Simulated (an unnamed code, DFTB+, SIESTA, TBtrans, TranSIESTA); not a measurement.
# Green-function transport: bithiophenedithiolate between two Al chains, part 5 of 6

A study of how the conductance of bithiophenedithiolate between two Al chains changes with the level of theory. The current runs along the third cell vector; the first and last atoms are layers of the leads.

SIESTA 5.4.2, TranSIESTA 5.4.2, TBtrans 5.4.2, the unnamed code and DFTB+ 25.1; PBE, numerical atomic orbitals (DZP), PseudoDojo norm-conserving files converted to PSML; other levels are named step by step (the session's first sound run).

So far. Step 7 (Transmission and current under bias, bias 0.5 V): The current is 0.947 μA for both spins, so I/V is 0.0244 G0. TBtrans prints one spin, half of that. Step 8 (The open system under bias, bias 1 V): The open region is not held to a fixed charge; it ends 0.022 electron under neutrality, which is small.

### Step 9. Transmission and current under bias, bias 1 V

This step: PBE, numerical atomic orbitals (DZP), PseudoDojo norm-conserving files converted to PSML; open system by non-equilibrium Green functions (TBtrans 5.4.2).

TBT.fdf

```
TS.Voltage 1.0 eV
%block TBT.k
  1 0 0 0.0
  0 1 0 0.0
  0 0 1 0.0
%endblock TBT.k
%block TBT.Contour.line
  from -2.0125 eV to 2.0125 eV
  delta 0.025 eV
  method mid-rule
%endblock TBT.Contour.line
TBT.T.Bulk true
TBT.DOS.Gf true
TBT.T.Eig 3
TBT.Elecs.Eta 0.0001 eV
TBT.DOS.A true
TBT.Current.Orb true
%include DEV.fdf
```

Command:

```sh
> OMP_NUM_THREADS=1 mpirun -n 2 tbtrans TBT.fdf > dzp.tbt1.out
```

What it wrote:

```text
[set-up: chosen lines alone; mixer, timer, moment and ruler lines and repeats of a warning are left out throughout]
                           *  WELCOME TO TBtrans  *
reinit: Reading from file TBT.fdf
reinit: System Label: DEV
tbt: Number of transport k-points = 1
tbt: Electronic temperature (reference)             =  300.0000 K
tbt: Voltage                                        =    1.0000 Volts
tbt:           >> Electrodes <<
tbt: >> Left
tbt:   Chemical shift                               =    0.500000 eV
tbt:   Electronic temperature                       =  300.000000 K
[...]
tbt:   Electronic temperature                       =  300.000000 K
tbt:   Electrode self-energy imaginary Eta          =  0.1000E-03 eV
ts:              >> TBtrans contour <<
 Left principal cell is perfect!
 Right principal cell is perfect!
Region (20): [A]-device
  [ 5 -- 24 ]
  [ 1 -- 4 ]
  [ 5 -- 9 ]
  [ 25 -- 28 ]
  [ 21 -- 24 ]
Region (4): [TRI] device region
tbt: Estimated file size of DEV.TBT.nc: 21.075 MB
[...]
Currents (ensure entire Fermi function window):
Left -> Right, V [V] / I [A]:  1.00000     V / 0.401299E-06 A
Left -> Right, V [V] / P [W]:  1.00000     V / -.654881E-07 W
```

This step gave:

```yaml
transmission_at_the_fermi_level: 1.69e-6
current: 8.03e-7 A, both spins
```

One spin; bias 1 V; set to 0 where a lead has no channel. The transmission by energy, zero at the mean Fermi level:

```csv
energy (eV),transmission
-2.000,1.5e-5
-1.900,9.5e-6
-1.800,4.0e-6
-1.700,0
-1.600,0
-1.500,0
-1.400,0
-1.300,0
-1.200,0
-1.100,0
-1.000,0
-0.900,0
-0.800,1.0e-4
-0.700,0
-0.600,0
-0.500,0
-0.400,0
-0.300,0
-0.200,0
-0.100,0
0.000,0
0.100,0
0.200,0.0234
0.300,0.0295
0.400,0.0318
0.500,0.0333
0.600,0.0347
0.700,0.0367
0.800,0.0399
0.900,0.0446
1.000,0.0518
1.100,0.0627
1.200,0.0794
1.300,0.106
1.400,0.151
1.500,0.234
1.600,0.404
1.700,0.723
1.800,0.952
1.900,0.695
2.000,0.416
```

The current is 0.803 μA for both spins, so I/V is 0.0104 G0. TBtrans prints one spin, half of that.

### Step 10. The I-V curve

This step: PBE, numerical atomic orbitals (DZP), PseudoDojo norm-conserving files converted to PSML; open system by non-equilibrium Green functions (SIESTA post-processed).

The currents of all voltages are gathered, beside the estimate that a fixed zero-bias T(E) would give.

The current through one cell, both spins by bias:

| bias (V) | self-consistent (μA) | from the zero-bias transmission (μA) |
| --- | --- | --- |
| 0.000 | 0 | 0 |
| 0.500 | 0.947 | 1.53 |
| 1.000 | 0.803 | 2.39 |

### Step 11. The junction at zero bias, case basis SZ

This step: PBE, numerical atomic orbitals (SZ), PseudoDojo norm-conserving files converted to PSML; open system by non-equilibrium Green functions (TranSIESTA 5.4.2).

Changed here: basis SZ. A smaller basis is cheaper as a rule and a larger one more complete; the conductance shows what that is worth. The electrode was run again at this level first.

DEV.fdf

```
SystemLabel DEV
NumberOfAtoms 28
NumberOfSpecies 4
%block ChemicalSpeciesLabel
  1 13 Al
  2 16 S
  3 6 C
  4 1 H
%endblock ChemicalSpeciesLabel
LatticeConstant 1.0 Ang
%block LatticeVectors
  15.109654 0.000000 0.000000
  0.000000 9.000000 0.000000
  0.000000 0.000000 38.932063
%endblock LatticeVectors
AtomicCoordinatesFormat Ang
%block AtomicCoordinatesAndAtomicSpecies
  7.554827 4.500000 1.200000 1
  7.554827 4.500000 3.600000 1
  7.554827 4.500000 6.000000 1
  7.554827 4.500000 8.400000 1
  7.554827 4.500000 10.800000 1
  7.554827 4.500000 13.200000 1
  9.100907 4.500006 14.765131 2
  8.801184 4.500012 16.492749 3
  6.627089 4.500026 16.577286 4
  7.571399 4.500021 17.107535 3
  10.073749 4.500007 17.625218 2
  7.685563 4.500022 18.531106 3
  8.999626 4.500016 18.970600 3
  6.827753 4.500029 19.192945 4
  11.661754 4.500029 20.113425 4
  9.489226 4.500017 20.336307 3
  10.803775 4.500023 20.775255 3
  8.415027 4.500011 21.682776 2
  10.918188 4.500022 22.198284 3
  11.859654 4.500026 22.734466 4
  9.688888 4.500014 22.811791 3
  9.403699 4.500009 24.539724 2
  7.554827 4.500000 25.732063 1
  7.554827 4.500000 28.132063 1
  7.554827 4.500000 30.532063 1
  7.554827 4.500000 32.932063 1
  7.554827 4.500000 35.332063 1
  7.554827 4.500000 37.732063 1
%endblock AtomicCoordinatesAndAtomicSpecies
XC.Functional GGA
XC.Authors PBE
PAO.BasisSize SZ
PAO.EnergyShift 0.01 Ry
PAO.SplitNorm 0.15
Mesh.Cutoff 250 Ry
ElectronicTemperature 300 K
Spin non-polarized
MaxSCFIterations 200
SCF.MustConverge true
SCF.DM.Tolerance 0.002
SCF.H.Tolerance 0.03 eV
TS.SCF.DM.Tolerance 0.0001
TS.SCF.H.Tolerance 2.205e-04 Ry
SCF.Mixer.Method Pulay
SCF.Mixer.Weight 0.1
SCF.Mixer.History 10
WriteMullikenPop 1
%block kgrid.MonkhorstPack
  1 0 0 0.0
  0 1 0 0.0
  0 0 4 0.0
%endblock kgrid.MonkhorstPack
%block TS.Elecs
  Left
  Right
%endblock TS.Elecs
%block TS.Elec.Left
  HS ELEC.TSHS
  DM-init bulk
  chemical-potential Left
  semi-inf-direction -A3
  electrode-position 1
  bulk true
  Eta 0.0001 eV
  Out-of-core true
  tbt.Out-of-core false
%endblock TS.Elec.Left
%block TS.Elec.Right
  HS ELEC.TSHS
  DM-init bulk
  chemical-potential Right
  semi-inf-direction +A3
  electrode-position end -1
  bulk true
  Eta 0.0001 eV
  Out-of-core true
  tbt.Out-of-core false
%endblock TS.Elec.Right
%block TS.ChemPots
  Left
  Right
%endblock TS.ChemPots
%block TS.ChemPot.Left
  mu V/2
  contour.eq
    begin
      C-Left
      T-Left
    end
%endblock TS.ChemPot.Left
%block TS.Contour.C-Left
  part circle
  from -40.0 eV + V/2 to -10 kT + V/2
  points 25
  method g-legendre
%endblock TS.Contour.C-Left
%block TS.Contour.T-Left
  part tail
  from prev to inf
  points 10
  method g-fermi
%endblock TS.Contour.T-Left
%block TS.ChemPot.Right
  mu -V/2
  contour.eq
    begin
      C-Right
      T-Right
    end
%endblock TS.ChemPot.Right
%block TS.Contour.C-Right
  part circle
  from -40.0 eV - V/2 to -10 kT - V/2
  points 25
  method g-legendre
%endblock TS.Contour.C-Right
%block TS.Contour.T-Right
  part tail
  from prev to inf
  points 10
  method g-fermi
%endblock TS.Contour.T-Right
TS.Elecs.Neglect.Principal true
TS.Contours.Eq.Pole 2.5 eV
%block TS.Contours.nEq
  neq
%endblock TS.Contours.nEq
%block TS.Contour.nEq.neq
  part line
  from -|V|/2 - 5 kT to |V|/2 + 5 kT
  delta 0.02 eV
  method mid-rule
%endblock TS.Contour.nEq.neq
SaveElectrostaticPotential true
DM.UseSaveDM true
SolutionMethod transiesta
TS.Voltage 0 eV
TS.SCF.dQ.Converge false
TS.Contours.nEq.Eta 0.005 eV
```

Command:

```sh
> OMP_NUM_THREADS=1 mpirun -n 2 siesta DEV.fdf > szp.scf0.out
```

What it wrote:

```text
[...]
initatomlists: Number of atoms, orbitals, and projectors:     28   100   372
siesta: k-grid: Number of k-points = 3
ts: Voltage                                         =    0.0000 Volts
Attempting to read DM, EDM from TSDE file... Failed...
Attempting to read DM from file... Failed...
InitMesh: MESH = 144 x 90 x 384 = 4976640
[...]
iscf     Eharris(eV)        E_KS(eV)     FreeEng(eV)     dDmax    Ef(eV) dHmax(eV)
[...]
ts-scf:    9    -3504.029412    -3504.021181    -3504.021181  0.001210 -4.612917  0.018584
[...]
ts-q:    70.772    10.860     1.202    10.860     1.180  0.145E-01
ts-scf:   12    -3504.017839    -3504.015423    -3504.015423  0.000084 -4.612917  0.002450
[...]
SCF Convergence by DM+H criterion
max |DM_out - DM_in|         :     0.0000840500
max |H_out - H_in|      (eV) :     0.0024501623
     Q(TS) - Q(dev)          :     0.0145128611
SCF cycle converged after 12 iterations
Total charge                  [Q]  :     96.01451
Excess charge                [dQ]  :  1.45129E-02
siesta:         Total =   -3274.951381
siesta:         Fermi =      -4.612917
dhscf: Vacuum level (max, mean) =    0.543038    0.010027 eV
Job completed
```

Numbers from this step:

| Item | Value |
| --- | --- |
| orbitals | 100 |
| excess charge of the open region | 0.0145 e |

The open region is not held to a fixed charge; it ends 0.015 electron over neutrality, which is small. The largest force on an atom between the electrode layers and over 3 Å from them is 7.3 eV/Å, so this geometry lies far from its minimum at this level.

### Step 12. Transmission at zero bias, case basis SZ

This step: PBE, numerical atomic orbitals (SZ), PseudoDojo norm-conserving files converted to PSML; open system by non-equilibrium Green functions (TBtrans 5.4.2).

TBT.fdf, as its differences from that of step 9:

```diff
@@ -1,2 +1,2 @@
-TS.Voltage 1.0 eV
+TS.Voltage 0 eV
 %block TBT.k
```

Command:

```sh
> OMP_NUM_THREADS=1 mpirun -n 2 tbtrans TBT.fdf > szp.tbt0.out
```

What it wrote:

```text
[set-up: chosen lines alone; mixer, timer, moment and ruler lines and repeats of a warning are left out throughout]
                           *  WELCOME TO TBtrans  *
reinit: Reading from file TBT.fdf
reinit: System Label: DEV
tbt: Number of transport k-points = 1
tbt: Electronic temperature (reference)             =  300.0000 K
tbt: No applied bias
tbt:           >> Electrodes <<
tbt: >> Left
tbt:   Chemical shift                               =    0.000000 eV
tbt:   Electronic temperature                       =  300.000000 K
[...]
tbt:   Electronic temperature                       =  300.000000 K
tbt:   Electrode self-energy imaginary Eta          =  0.1000E-03 eV
ts:              >> TBtrans contour <<
 Left principal cell is perfect!
 Right principal cell is perfect!
Region (20): [A]-device
  [ 5 -- 24 ]
  [ 1 -- 4 ]
  [ 5 -- 9 ]
  [ 25 -- 28 ]
  [ 21 -- 24 ]
Region (4): [TRI] device region
tbt: Estimated file size of DEV.TBT.nc: 2.093 MB
[...]
Currents (ensure entire Fermi function window):
Left -> Right, V [V] / I [A]:  0.00000     V /  0.00000     A
Left -> Right, V [V] / P [W]:  0.00000     V /  0.00000     W
```

One spin; set to 0 where a lead has no channel. Table of transmission by energy, zero at the Fermi level:

energy (eV), transmission and a bar:
```
   -2.000      0.000 
   -1.900      0.000 
   -1.800      0.000 
   -1.700      0.000 
   -1.600      0.000 
   -1.500      0.000 
   -1.400      0.000 
   -1.300      0.000 
   -1.200      0.000 
   -1.100      0.000 
   -1.000      0.000 
   -0.900      0.000 
   -0.800      0.000 
   -0.700      0.000 
   -0.600      0.000 
   -0.500      0.000 
   -0.400      0.002 
   -0.300      0.018 #
   -0.200      0.027 #
   -0.100      0.033 #
    0.000      0.035 #
    0.100      0.037 #
    0.200      0.038 #
    0.300      0.040 #
    0.400      0.042 #
    0.500      0.046 #
    0.600      0.052 ##
    0.700      0.062 ##
    0.800      0.076 ##
    0.900      0.100 ###
    1.000      0.140 ####
    1.100      0.212 #######
    1.200      0.356 ###########
    1.300      0.637 ####################
    1.400      0.953 #############################
    1.425      0.973 ##############################
    1.500      0.826 #########################
    1.600      0.511 ################
    1.700      0.318 ##########
    1.800      0.219 #######
    1.900      0.165 #####
    2.000      0.135 ####
```

The conductance is 0.0351 G0, 15 % under that of the case PBE, DZP. The largest eigenchannels at the Fermi level pass 0.035 and 4.0e-4. The thermopower is negative, since T(E) rises through the Fermi level.

### Step 13. The junction as a periodic cell, case GFN1-xTB

This step: GFN1-xTB Hamiltonian of the periodic cell between leads' self-energies (DFTB+ 25.1).

Changed here: GFN1-xTB. A cheaper Hamiltonian on the same geometry shows what the approximation costs. The periodic cell gives self-consistent charges, from which the Hamiltonian is then written out; one principal layer of the lead was run in the same way.

dftb_in.hsd

```
Geometry = GenFormat {
  <<< "geo.gen"
}
Hamiltonian = xTB {
  Method = "GFN1-xTB"
  SccTolerance = 1e-06
  MaxSccIterations = 300
  Mixer = Broyden {
    MixingParameter = 0.1
  }
  Filling = Fermi {
    Temperature [K] = 300
  }
  KPointsAndWeights = SupercellFolding {
    1 0 0
    0 1 0
    0 0 2
    0.0 0.0 0.0
  }
}
Options {
  WriteChargesAsText = Yes
}
Analysis {
  MullikenAnalysis = Yes
  PrintForces = Yes
}
ParserOptions {
  ParserVersion = 14
}
```

geo.gen

```
28 S
  Al S C H
   1 1     7.554827     4.500000     1.200000
   2 1     7.554827     4.500000     3.600000
   3 1     7.554827     4.500000     6.000000
   4 1     7.554827     4.500000     8.400000
   5 1     7.554827     4.500000    10.800000
   6 1     7.554827     4.500000    13.200000
   7 2     9.100907     4.500006    14.765131
   8 3     8.801184     4.500012    16.492749
   9 4     6.627089     4.500026    16.577286
  10 3     7.571399     4.500021    17.107535
  11 2    10.073749     4.500007    17.625218
  12 3     7.685563     4.500022    18.531106
  13 3     8.999626     4.500016    18.970600
  14 4     6.827753     4.500029    19.192945
  15 4    11.661754     4.500029    20.113425
  16 3     9.489226     4.500017    20.336307
  17 3    10.803775     4.500023    20.775255
  18 2     8.415027     4.500011    21.682776
  19 3    10.918188     4.500022    22.198284
  20 4    11.859654     4.500026    22.734466
  21 3     9.688888     4.500014    22.811791
  22 2     9.403699     4.500009    24.539724
  23 1     7.554827     4.500000    25.732063
  24 1     7.554827     4.500000    28.132063
  25 1     7.554827     4.500000    30.532063
  26 1     7.554827     4.500000    32.932063
  27 1     7.554827     4.500000    35.332063
  28 1     7.554827     4.500000    37.732063
  0.0 0.0 0.0
  15.109654 0.000000 0.000000
  0.000000 9.000000 0.000000
  0.000000 0.000000 38.932063
```

Command:

```sh
> OMP_NUM_THREADS=2 dftb+ > dftb.out
```

What it wrote:

```text
|  DFTB+ development version (commit: a23bfb2)
[...]
WARNING!
-> Dipole printed for extended system : value printed is not well defined
[...]
Mode:                        Static calculation
Self consistent charges:     Yes
SCC-tolerance:                 0.100000E-05
Max. scc iterations:                    300
[...]
Electronic solver:           Relatively robust
Mixer:                       Broyden mixer
[...]
-> parametrization:          GFN1-xTB
-> repulsion:                Yes
-> dispersion:               Yes
-> halogen bonding:          Yes
-> electrostatics:           Yes
   -> isotropic:             Yes
   -> anisotropic:           No
   -> third-order:           Yes
[...]
Included shells:            Al:  s, p, d
                             S:  s, p, d
                             C:  s, p
                             H:  s, s2
[...]
***  Geometry step: 0
 iSCC Total electronic   Diff electronic      SCC error
    1   -0.48344980E+02    0.00000000E+00    0.13299024E+01
    2   -0.48713336E+02   -0.48344980E+02    0.99298696E+00
    3   -0.45221735E+02   -0.36835665E+00    0.11995195E+01
    4   -0.46517217E+02    0.34916017E+01    0.10863870E+01
    5   -0.45764525E+02   -0.12954820E+01    0.12039466E+01
    6   -0.47748611E+02    0.75269134E+00    0.75014009E+00
    7   -0.48407300E+02   -0.19840861E+01    0.72373833E+00
    8   -0.48057264E+02   -0.65868874E+00    0.66474740E+00
    9   -0.47879618E+02    0.35003609E+00    0.52643880E+00
   10   -0.48800707E+02    0.17764623E+00    0.48900640E+00
   11   -0.48274310E+02   -0.92108931E+00    0.43331103E+00
   12   -0.48806986E+02    0.52639751E+00    0.38732136E+00
   13   -0.48801971E+02   -0.53267601E+00    0.39126102E+00
   14   -0.48117756E+02    0.50148976E-02    0.40171519E+00
   15   -0.48206462E+02    0.68421519E+00    0.36450363E+00
   16   -0.48888530E+02   -0.88706691E-01    0.20084444E+00
   17   -0.48939736E+02   -0.68206786E+00    0.62428936E-01
   18   -0.48941031E+02   -0.51206285E-01    0.70721557E-01
   19   -0.48937967E+02   -0.12950086E-02    0.10469323E+00
[...]
20   -0.48938526E+02    0.30640448E-02    0.68754786E-01
   21   -0.48942935E+02   -0.55827162E-03    0.19837735E-01
   22   -0.48943056E+02   -0.44091238E-02    0.10402563E-01
   23   -0.48943121E+02   -0.12161343E-03    0.65278142E-02
   24   -0.48943161E+02   -0.65051470E-04    0.39039591E-02
   25   -0.48943189E+02   -0.39531599E-04    0.38949810E-02
   26   -0.48943196E+02   -0.27956636E-04    0.25115029E-02
   27   -0.48943201E+02   -0.66530331E-05    0.23546317E-02
   28   -0.48943211E+02   -0.57495366E-05    0.10943605E-02
   29   -0.48943213E+02   -0.97342044E-05    0.13503733E-02
   30   -0.48943221E+02   -0.16873448E-05    0.82476321E-03
   31   -0.48943231E+02   -0.83677505E-05    0.80802401E-03
   32   -0.48943234E+02   -0.94349591E-05    0.82226270E-03
   33   -0.48943235E+02   -0.31424422E-05    0.54342754E-03
   34   -0.48943234E+02   -0.12983942E-05    0.16823926E-03
   35   -0.48943234E+02    0.91893536E-06    0.98273276E-04
   36   -0.48943234E+02    0.39169586E-06    0.82347791E-04
   37   -0.48943234E+02   -0.25132719E-06    0.69297216E-04
   38   -0.48943234E+02   -0.70869859E-07    0.31587022E-04
   39   -0.48943234E+02    0.30214621E-06    0.91376209E-05
[...]
40   -0.48943234E+02    0.88351364E-07    0.44595138E-05
   41   -0.48943234E+02   -0.18832452E-07    0.21961462E-05
   42   -0.48943234E+02   -0.11284982E-08    0.21952904E-05
[...]
43   -0.48943234E+02   -0.42225281E-08    0.76863546E-06
Total Energy:                      -48.5114450846 H        -1320.0636 eV
Extrapolated to 0K:                -48.5137542074 H        -1320.1264 eV
Total Mermin free energy:          -48.5160633301 H        -1320.1893 eV
```

Numbers from this step:

| Quantity | Value |
| --- | --- |
| Fermi energy | -6.874 eV |

(Continued in part 6 of 6.)

[Logs are printed without paths, hosts, clocks, repeated set-up lines and the standing remarks that a program may print on its own settings, such as how far it seeks lower states.]

[Hosts, paths, dates, database ids (printed as entryN), source tags and the programs' standing remarks are cut or masked in the printed files.]

[The hand estimate by Mott's formula is printed only where it lies within 25 % of the full integral.]
